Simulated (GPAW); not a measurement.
Planning a run of GPAW 26.7.0 on MoSeS (multilayer of trigonal-prismatic sheets). The input:

```python
import json
import numpy as np
from gpaw.mpi import world
from ase import Atoms
from gpaw import GPAW, PW, FermiDirac

atoms = Atoms(['Mo', 'S', 'Se', 'Mo', 'S', 'Se', 'Mo', 'S', 'Se'],
    cell=[[3.1783432627, 0.0000000000, 0.0000000000],
      [-1.5891716313, 2.7525260074, 0.0000000000],
      [0.0000000000, 0.0000000000, 26.8000000000]],
    scaled_positions=[[0.3333333333, 0.6666666667, 0.2676876895],
      [0.6666666667, 0.3333333333, 0.3243861153],
      [0.6666666667, 0.3333333333, 0.2046346276],
      [0.6666666667, 0.3333333333, 0.5021548938],
      [0.3333333333, 0.6666666667, 0.5588668109],
      [0.3333333333, 0.6666666667, 0.4389821407],
      [0.3333333333, 0.6666666667, 0.7366413068],
      [0.6666666667, 0.3333333333, 0.7931971203],
      [0.6666666667, 0.3333333333, 0.6734481356]],
    pbc=(True, True, False))
calc = GPAW(mode=PW(450),
    xc='LDA',
    kpts={'size': (12, 12, 1), 'gamma': True},
    occupations=FermiDirac(0.001),
    nbands=-10,
    convergence={'density': 1e-6, 'bands': -3},
    maxiter=100,
    txt='gs.txt')
atoms.calc = calc
res = {'energy': atoms.get_potential_energy()}
kpts = calc.get_ibz_k_points()
res['kpts'] = kpts
res['eigenvalues'] = [calc.get_eigenvalues(kpt=k) for k in range(len(kpts))]
res['n_electrons'] = calc.get_number_of_electrons()
calc.write('gs.gpw')

if world.rank == 0:
    with open('result.json', 'w') as f:
        json.dump(res, f, default=lambda x: x.tolist())
```

```sh
mpirun -n 12 gpaw python run.py
```

How long will it take on 12 MPI ranks of Arm Neoverse V2, shared host, and how much memory?

It took 35 s; on shared hardware allow 17 s to 70 s. Peak host memory was 2.1 GiB.

[Paths, hosts, dates, memory and timing lines, banners, echoed tables and standing remarks are left out of the program output.]

[Logs are printed without paths, hosts, clocks, repeated set-up lines and the standing remarks that a program may print on its own settings, such as how far it seeks lower states.]

[Runs of the session that timed out or met a known fault of the program may be left out.]

[Hosts, paths, dates, database ids (printed as entryN), source tags and the programs' standing remarks are cut or masked in the printed files.]
